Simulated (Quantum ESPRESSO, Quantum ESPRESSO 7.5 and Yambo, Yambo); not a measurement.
## HfS2 (1T monolayer): G0W0 on several meshes in Yambo

How does the mesh move the gap of HfS2 (1T monolayer)?

Method: PBE and many-body steps on it, plane waves, in Quantum ESPRESSO 7.5 and Yambo 5.3.0.

### 1. The starting structure

The cell holds 3 atoms: 1 Hf and 2 S. Its edges and angles: a = 3.654 Å, b = 3.654 Å, c = 16.000 Å, α = 90.0°, β = 90.0°, γ = 120.0°. It derives from  ([{'formula': 'HfS2', 'spacegroup': 164, 'source': 'prototype of the bulk crystal'}]). Vacuum lies along c.

The structure was relaxed with PBE. The runs that relaxed it are not among those shown. Spin-orbit coupling is left out unless a step names it.

### 2. Empty states on the mesh, 3×3×1 mesh, 102 bands

This step: Quantum ESPRESSO 7.5; DFT, PBE, plane waves, norm-conserving pseudopotentials.

The sums over transitions need many empty states on a uniform mesh; this step solves for them.

The input, pw.in:

```
&control
  calculation = 'nscf'
  prefix = 'x'
  outdir = 'o'
  pseudo_dir = 'pseudo'
/
&system
  ibrav = 0
  nat = 3
  ntyp = 2
  ecutwfc = 50.0
  nbnd = 102
  force_symmorphic = .true.
/
&electrons
  conv_thr = 1e-9
  electron_maxstep = 80
  diago_full_acc = .true.
  diago_thr_init = 5e-6
/
ATOMIC_SPECIES
  Hf 178.49 Hf.upf
  S 32.06 S.upf
CELL_PARAMETERS angstrom
  3.6538054901 -0.0000000000 0.0000000000
  -1.8269027450 3.1642883749 0.0000000000
  0.0000000000 0.0000000000 16.0000000000
ATOMIC_POSITIONS crystal
  Hf 0.0000000000 0.0000000000 0.5000000000
  S 0.3333333333 0.6666666667 0.5901837155
  S 0.6666666667 0.3333333333 0.4098162845
K_POINTS automatic
  3 3 1 0 0 0
```

Launch:

```
> OMP_NUM_THREADS=1 mpirun -n 8 pw.x -nk 4 -in pw.in > pw.out
```

What it wrote:

```text
Program PWSCF v.7.5 starts

     This program is part of the open-source Quantum ESPRESSO suite
     for quantum simulation of materials; please cite
         "P. Giannozzi et al., J. Phys.:Condens. Matter 21 395502 (2009);
         "P. Giannozzi et al., J. Phys.:Condens. Matter 29 465901 (2017);
         "P. Giannozzi et al., J. Chem. Phys. 152 154105 (2020);
     in publications or presentations arising from this work. More details at

     Atomic positions and unit cell read from directory:
     o/x.save/

     Message from routine setup:
[...]
33.3602  33.5171  34.0878  34.3033  34.8326  35.0503

          k = 0.3333 0.5774 0.0000 (  7500 PWs)   bands (ev):

[...]
29.3866  29.5345  29.5345  29.7811  29.9735  30.9641  31.3049  31.3049
    31.5117  31.8178  31.8178  32.9168  32.9168  33.8302  33.8302  34.1305
    34.4081  34.4081  34.5962  35.0914  35.3617  35.3618

     highest occupied, lowest unoccupied level (ev):    -1.5117    0.0047

     XML data file, pseudopotentials, collected wavefunctions

=------------------------------------------------------------------------------=
   JOB DONE.
=------------------------------------------------------------------------------=
```

The job ended after 4.1 s (8 MPI ranks of Arm Neoverse V1, shared host; peak memory 0.58 GiB).

Numbers from this step:

```
gap                                                           : 1.516 eV
k of the valence top                                          : 0, 0, 0
k of the conduction bottom                                    : 0, 0.3333, 0
least direct gap                                              : 2.103 eV
k points computed                                             : 3
lowest point of the top converged band, above the valence top : 34.88 eV
```

On this mesh the gap is 1.516 eV.

The density comes from a self-consistent run that is not shown.

### 3. Conversion and set-up

This step: Yambo 5.3.0; conversion and set-up on PBE, plane waves, norm-conserving pseudopotentials.

The states are converted to the many-body program's format and the q mesh is built.

Launch:

```
> (cd o/x.save; p2y > p2y.log; mv SAVE ../..); yambo > setup.log
```

What it wrote:

```text
 Yambo, version 5.3.0

 [02] CORE Variables Setup
 =========================

  [02.01] Unit cells
  ==================

  Cell kind             :  HCP
  Atoms in the cell     :  Hf  S
  number of Hf atoms    :  1
  number of S  atoms    :  2

  List of atomic masses
  Mass of Hf    :  178.4900
  Mass of S     :  32.06000

  List of atomic coordinates    : [cc]
  Hf1       :   0.00000   0.00000  15.11781  order 1
  S1       : -0.28224E-09   3.9864       17.845      order 2
  S2       :   3.45235   1.99321  12.39105  order 3

[...]
0.000000  0.000000  0.000000  0.000000  0.000000  0.000000  0.000000  0.000000

 [03] Transferred momenta grid and indexing
 ==========================================

 IBZ Q-points                                      :  3
 BZ  Q-points                                      :   9

 K/Q-points units:
 rlu = crystal or reduced units; cc = cartesian coordinates; iku = interal k-units

 Q [1]          [rlu]:  0.000000  0.000000  0.000000
 Q [2]          [rlu]: -0.28301E-18  0.33333       0.0000
 Q [3]          [rlu]:  0.333333  0.333333  0.000000

  [03.01] X indexes
  =================

   [03.01.01] Sigma indexes
   ========================

 [06] Game Over & Game summary
```

Hardware: 1 MPI rank.

### 4. 3×3×1

Now the one-shot GW correction: screening in the RPA, then the self-energy of the levels asked for.

This step: G0W0 on PBE, plane waves, norm-conserving pseudopotentials.

The input, gw13.in:

```
HF_and_locXC
gw0
dyson
ppa
em1d
rim_cut
rim_w
RandQpts= 3000000
RandGvec= 100 RL
CUTGeo= "slab z"
RandGvecW= 9 RL
EXXRLvcs= 50 Ry
VXCRLvcs= 200 Ry
Chimod= "HARTREE"
% BndsRnXp
 1 | 102 |
%
NGsBlkXp= 6 Ry
% LongDrXp
 1 | 1 | 0 |
%
% GbndRnge
 1 | 102 |
%
DysSolver= "n"
ExtendOut
PPAPntXp= 27.21138 eV
% QPkrange
 1 | 1 | 11 | 14 |
 2 | 2 | 11 | 14 |
%
```

Launch:

```
> OMP_NUM_THREADS=2 mpirun -n 4 yambo -F gw13.in -J gw13 -C gw13 > gw13.log
```

What it wrote:

```text
 Yambo, version 5.3.0

 [02] CORE Variables Setup
 =========================

  [... cell, symmetries and grids as in the set-up ...]

  [02.05] Energies & Occupations
  ==============================

  [X] === General ===
  [X] Electronic Temperature                        :  0.000000  0.000000 [eV K]
  [X] Bosonic    Temperature                        :  0.000000  0.000000 [eV K]
  [X] Finite Temperature mode                       : no
  [X] El. density                                   :  0.12974E+24 [cm-3]
  [X] Fermi Level                                   : -1.511710 [eV]

  [X] === Gaps and Widths ===
  [X] Conduction Band Min                           :  1.516458 [eV]
  [X] Valence Band Max                              :  0.000000 [eV]
  [X] Filled Bands                                  :  12
  [X] Empty Bands                                   :   13  102
  [X] Direct Gap                                    :  2.102970 [eV]
  [X] Direct Gap localized at k                     :  1
  [X] Indirect Gap                                  :  1.516458 [eV]
  [X] Indirect Gap between kpts                     :  1  2
  [X] Last valence band width                       :  1.718068 [eV]
  [X] 1st conduction band width                     :  1.288689 [eV]

 [03] Transferred momenta grid and indexing
 ==========================================

 IBZ Q-points                                      :  3
 BZ  Q-points                                      :   9

 K/Q-points units:
 rlu = crystal or reduced units; cc = cartesian coordinates; iku = interal k-units

 Q [1]          [rlu]:  0.000000  0.000000  0.000000
 Q [2]          [rlu]: -0.28301E-18  0.33333       0.0000
 Q [3]          [rlu]:  0.333333  0.333333  0.000000

 [04] Coloumb potential Random Integration (RIM)
 ===============================================

 Performing RIM of v_slab

  [04.01] RIM initialization
  ==========================

  * Diagonal components only detected *

  8 x (sBL volume)        :  0.176624 [a.u.]
  sBZ random points       :  3000000
  Points outside the sBZ  :  24000829
  RL volume               :  0.198702 [a.u.]
  Integrated volume       :  0.198695 [a.u.]

  [04.02] RIM integrals
  =====================

  Gamma point sphere radius             :  0.082241 [a.u.]
  Points outside the sphere             :  2398884
  [Int_sBZ(q=0) 1/q^2]*(Vol_sBZ)^(-1/3) =:  7.516195
                                 should be <:  7.795600

  Summary of Coulomb integrals for non-metallic bands |Q|[au] RIM/Bare

  Q [1] 0.100000E-4 0.964159 * Q [2] 0.350254 1.147505
  Q [3] 0.606659 1.049255
  Non-periodic chartesian directions : none
  Optical renormalization            :  30.23562 [au]
  Polarizability dimension           : length

 [05] Coloumb potential CutOffslab
 =================================

 Cut directionsZ
 Slab Cutoff:Z
 Symmetry test passed : yes

 [06] Dipoles
 ============

  [06.01] Setup: observables and procedures
  =========================================

  [WARNING] [x,Vnl] slows the Dipoles computation. To neglect it rename the ns.kb_pp file

 [07] Dynamic Dielectric Matrix (PPA)
 ====================================

 [WR./gw13//ndb.pp]--------------------------------------------------------------
  Brillouin Zone Q/K grids (IBZ/BZ)                :   3   9   3   9
  RL vectors                                       :   9475 [WF]
  Coulomb cutoff potential                         : slab z
  Electronic Temperature                           :  0.000000 [K]
  Bosonic    Temperature                           :  0.000000 [K]
  PPA    diel. fun.  energies                      : Perdew, Burke & Ernzerhof(X)+Perdew, Burke & Ernzerhof(C)
  wavefunctions                                    : Perdew, Burke & Ernzerhof(X)+Perdew, Burke & Ernzerhof(C)
  Global Gauge                                     : length
  X matrix size                                    :   329
  X band range                                     :    1  102
  X e/h energy range                               : -1.000000 -1.000000 [eV]
  X Time ordering                                  : R
  X Hxc Kernel                                     : HARTREE
  X Drude frequency                                :  0.000000  0.000000
  X poles                                          :  100.0000 [o/o]
  RL vectors in the sum                            :   9475
  [r,Vnl] included                                 : yes
  Field direction                                  :  0.707107E-5  0.707107E-5   0.00000
  BZ energy Double Grid                            : no
  BZ energy DbGd points                            : 0
  BZ Q point size factor                           : -1.000000
  X Optical Averaged directions                    : none

 [08] Local Exchange-Correlation + Non-Local Fock
 ================================================

 [VXC] Plane waves :   59669
 [EXS] Plane waves :   7491

 QP @ state[ 1 ] K range:  1  2
 QP @ state[ 1 ] b range:  11  14

 [xc] Functional : Perdew, Burke & Ernzerhof(X)+Perdew, Burke & Ernzerhof(C)
 [xc] LIBXC used to calculate xc functional
  PP Number of Atomic Species                      :  2
  NLCC RL compoments                               :   59669
  PP Number of Atomic Species                      :  2
  NLCC RL compoments                               :   59669

 [xc] E_xc :  -10.52129 [Ha]
      E_xc :  -21.04258 [Ry]

  Local XC kind (lXC) : Perdew, Burke & Ernzerhof(X)+Perdew, Burke & Ernzerhof(C)
  Non-Local XC kind (nlXC) : Hartree-Fock

  Corrections @ K [1] :  [eV]
 <11|nlXC|11> = -16.35811  0.64282E-17 <11|lXC|11> = -13.61562  0.18882E-15
 <12|nlXC|12> = -16.35815  0.16001E-16 <12|lXC|12> = -13.61563  0.37763E-15
 <13|nlXC|13> = -7.640338  0.41388E-17 <13|lXC|13> = -13.26915 -0.89532E-33
 <14|nlXC|14> = -7.640271  0.41254E-17 <14|lXC|14> = -13.26913  0.23602E-16

  Corrections @ K [2] :  [eV]
 <11|nlXC|11> = -16.13490  0.93555E-17 <11|lXC|11> = -13.18422  0.47204E-16
 <12|nlXC|12> = -15.74634  0.17840E-16 <12|lXC|12> = -12.84601 -0.70806E-16
 <13|nlXC|13> = -7.431008 -0.22708E-17 <13|lXC|13> = -12.31910  0.94408E-16
 <14|nlXC|14> = -7.847727  0.11506E-17 <14|lXC|14> = -14.07141 -0.15636E-15

 [09] Dyson equation: Newton solver
 ==================================

  [09.01] RIM-W interpolation
  ===========================

  [WARNING] RIM-W works only for 2D semiconductors with slab cutoff
  Found compatible q grid: 2D
  q_min[ 1 ]:  0.33333      0.76848E-11   0.0000     [rlu]
   0.333333  0.166667  0.000000 [iku]
  q_min[ 2 ]:  0.12164E-10  0.33333       0.0000     [rlu]
   0.12164E-10  0.33333       0.0000     [iku]
  G-vectors :   9
  G-vectors loaded:   61
  Number of interpolated frequencies:  2

  Evaluating coefficients q = 0
  Evaluating coefficients q = 0

  [09.02] RIM-W integrals
  =======================

  8 x (sBL volume)        :  0.176624 [a.u.]
  sBZ random points       :  3000000
  Points outside the sBZ  :  24000829
  RL volume               :  0.198702 [a.u.]
  Integrated volume       :  0.198695 [a.u.]

  [09.03] RIM integrals
  =====================

  Comparison between head Wc = W - v averages: < Wc > [au] RIM-W/RIM

   < -Wc [Q = 1] > 0.630473E-1 0.877477E-4 * < -Wc [Q = 2] > 0.003966 0.003632
   < -Wc [Q = 3] > 0.828042E-3 0.799068E-3

  Comparison between head Wc = W - v averages: < Wc > [au] RIM-W/RIM

   < -Wc [G = 1,G`=0] > 0.630473E-1 0.877477E-4 * < -Wc [G = 2,G`=0] >-0.006082 0.000000
   < -Wc [G = 3,G`=0] >-0.006081 0.000000 * < -Wc [G = 4,G`=0] > 0.479889E-3  0.00000
   < -Wc [G = 5,G`=0] > 0.479744E-3  0.00000 * < -Wc [G = 6,G`=0] > 0.177190E-3  0.00000
   < -Wc [G = 7,G`=0] > 0.177297E-3  0.00000 * < -Wc [G = 8,G`=0] >-0.126864E-3  0.00000
   < -Wc [G = 9,G`=0] >-0.126898E-3  0.00000

 [10] G0W0 (W PPA)
 =================

 [  GW  ] Bands range     :    1  102
 [GW/PPA] G damping       :  0.100000 [eV]

 QP @ state[ 1 ] K range:  1  2
 QP @ state[ 1 ] b range:  11  14

  Sc/G bands                                       :    1  102
  Sc/G damping                                     :  0.100000 ev
  Sc bands terminator                              : no
  Sx RL components                                 :   7491

  QP @ state[ 1 ] K range                          :  1  2
  QP @ state[ 1 ] b range                          :  11  14
  GF energies kind                                 : Perdew, Burke & Ernzerhof(X)+Perdew, Burke & Ernzerhof(C)
  GF WF`s kind                                     : Perdew, Burke & Ernzerhof(X)+Perdew, Burke & Ernzerhof(C)
  Xs energies kind                                 : Perdew, Burke & Ernzerhof(X)+Perdew, Burke & Ernzerhof(C)
  Xs WF`s kind                                     : Perdew, Burke & Ernzerhof(X)+Perdew, Burke & Ernzerhof(C)

 [14] Game Over & Game summary
```

This step gave:

```
G0W0 gap on the points computed              : 3.015 eV
starting gap on the mesh                     : 1.516 eV
k of the valence top                         : 0, 0, 0
k of the conduction bottom                   : 0, 0.3333, 0
least direct G0W0 gap on the computed points : 3.790 eV
Z at the valence top                         : 0.7211
Z at the conduction bottom                   : 0.7323
```

The gap on the mesh goes from 1.52 eV to 3.02 eV, a correction of +1.50 eV.

### 5. Empty states on the mesh, 9×9×1 mesh, 102 bands

This step: Quantum ESPRESSO 7.5; DFT, PBE, plane waves, norm-conserving pseudopotentials.

Changes to pw.in since step 2:

```diff
@@ -32,2 +32,2 @@
 K_POINTS automatic
-  3 3 1 0 0 0
+  9 9 1 0 0 0
```

Launch:

```
> OMP_NUM_THREADS=1 mpirun -n 8 pw.x -nk 4 -in pw.in > pw.out
```

What it wrote:

```text
[banner, memory and clock lines left out]
Program PWSCF v.7.5 starts

     Atomic positions and unit cell read from directory:
     o/x.save/

     Message from routine setup:
     using ibrav=0 with symmetry is DISCOURAGED, use correct ibrav instead

     bravais-lattice index     =            0
     lattice parameter (alat)  =       6.9047  a.u.
     unit-cell volume          =    1248.3549 (a.u.)^3
     number of atoms/cell      =            3
     number of atomic types    =            2
     number of electrons       =        24.00
[...]
k = 0.0000 0.1283 0.0000 (  7463 PWs)   bands (ev):

[...]
32.6346  32.6980  32.7384  33.3009  33.6854  34.0514

          k = 0.0000 0.2566 0.0000 (  7445 PWs)   bands (ev):

[...]
28.3864  28.5317  28.6491  28.8731  28.8996  29.3779  29.7623  30.3897
    30.5272  30.8575  31.0278  31.1725  31.8042  32.0047  32.5531  32.5877
    33.0132  33.0490  33.7964  34.1586  34.1802  34.3739

          k = 0.0000 0.3849 0.0000 (  7434 PWs)   bands (ev):

     [... further k-points ...]

     highest occupied, lowest unoccupied level (ev):    -1.5117   -0.1463

     XML data file, pseudopotentials, collected wavefunctions
```

Elapsed: 13 s, on 8 MPI ranks; peak memory 0.66 GiB.

This step gave:

```
gap                                                           : 1.365 eV
k of the valence top                                          : 0, 0, 0
k of the conduction bottom                                    : 0, 0.4444, 0
least direct gap                                              : 2.103 eV
k points computed                                             : 12
lowest point of the top converged band, above the valence top : 34.88 eV
```

On this mesh the gap is 1.365 eV.

### 6. Conversion and set-up

This step: Yambo 5.3.0; conversion and set-up on PBE, plane waves, norm-conserving pseudopotentials.

Launch:

```
> (cd o/x.save; p2y > p2y.log; mv SAVE ../..); yambo > setup.log
```

What it wrote:

```text
 Yambo, version 5.3.0

 [02] CORE Variables Setup
 =========================

  [02.01] Unit cells
  ==================

  Cell kind             :  HCP
  Atoms in the cell     :  Hf  S
  number of Hf atoms    :  1
  number of S  atoms    :  2

  List of atomic masses
  Mass of Hf    :  178.4900
  Mass of S     :  32.06000

  List of atomic coordinates    : [cc]
  Hf1       :   0.00000   0.00000  15.11781  order 1
  S1       : -0.28224E-09   3.9864       17.845      order 2
  S2       :   3.45235   1.99321  12.39105  order 3

[...]
K/Q-points units:
 rlu = crystal or reduced units; cc = cartesian coordinates; iku = interal k-units

 Q [ 1]         [rlu]:  0.000000  0.000000  0.000000
 Q [ 2]         [rlu]: -0.94338E-19  0.11111       0.0000
 Q [ 3]         [rlu]: -0.18868E-18  0.22222       0.0000
[...]
Q [ 8]         [rlu]:  0.111111  0.333333  0.000000
 Q [ 9]         [rlu]:  0.111111  0.444444  0.000000
 Q [10]         [rlu]:  0.222222  0.222222  0.000000
 Q [11]         [rlu]:  0.222222  0.333333  0.000000
 Q [12]         [rlu]:  0.333333  0.333333  0.000000

  [03.01] X indexes
  =================

   [03.01.01] Sigma indexes
   ========================

 [06] Game Over & Game summary
```

(Continued in part 2 of 2.)

[Paths, hosts, dates, memory and timing lines, banners, echoed tables and standing remarks are left out of the program output.]

[Logs are printed without paths, hosts, clocks, repeated set-up lines and the standing remarks that a program may print on its own settings, such as how far it seeks lower states.]

[Runs of the session that timed out or met a known fault of the program may be left out.]

[Hosts, paths, dates, database ids (printed as entryN), source tags and the programs' standing remarks are cut or masked in the printed files.]
